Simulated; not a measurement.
# Calculated records

```cif
data_ti3sno3
_symmetry_space_group_name_H-M 'P 1'
_symmetry_Int_Tables_number 1
_cell_length_a 3.0300
_cell_length_b 3.0300
_cell_length_c 27.7497
_cell_angle_alpha 90.000
_cell_angle_beta 90.000
_cell_angle_gamma 120.000
_cell_volume 220.64
loop_
_atom_site_label
_atom_site_type_symbol
_atom_site_fract_x
_atom_site_fract_y
_atom_site_fract_z
_atom_site_occupancy
O1 O 0.66667 0.33333 0.32433 1
Ti2 Ti 0.00000 0.00000 0.35782 1
O3 O 0.33333 0.66667 0.39136 1
S4 S 0.66667 0.33333 0.49801 1
Ti5 Ti 0.00000 0.00000 0.55445 1
N6 N 0.33333 0.66667 0.59836 1
Ti7 Ti 0.66667 0.33333 0.64306 1
O8 O 0.00000 0.00000 0.67567 1
_calc_subject 'Stack of 1T-TiO2 under Ti2NOS MXene, shifted by a third of the diagonal in a perpendicular field'
_calc_method 'plane-wave DFT, r2SCAN-D4, built-in PAW (and 1 further level or step)'
_calc_program 'unnamed code'
_calc_settings_of_one_run 'cutoff 500 eV, 18×18×1 k-mesh, smearing width 0.05 eV, 2 layers, PAW set soft 2'
_calc_cost '9 runs, 19 min in all on 4 threads of Arm Neoverse V1, shared host (the runs of this entry)'
_calc_notes 'The program’s warnings: xc potential rough in thin density. There is no gap over 0.03 eV, with or without the field. The first relaxation ran with spin and lost its moment, and the later runs have none; other magnetic states were not tried. The MXene’s terminations sit over the metal atoms of its far layer; the site over carbon or nitrogen, which some compounds prefer, was not run.'
_calc_gap_without_field 'none'
_calc_work_function_upper_face '5.60 eV'
_calc_step_between_the_vacuum_levels '-0.0758 eV'
_calc_equivalent_conductor_thickness_atoms_held '10.3 Å'
```

[Logs are printed without paths, hosts, clocks, repeated set-up lines and the standing remarks that a program may print on its own settings, such as how far it seeks lower states.]

[Hosts, paths, dates, database ids (printed as entryN), source tags and the programs' standing remarks are cut or masked in the printed files.]

[Maps of the electrostatic potential energy from the program leave out the sawtooth potential of an applied field or a dipole correction, so their vacuum need not be flat; planar profiles and work functions include it.]
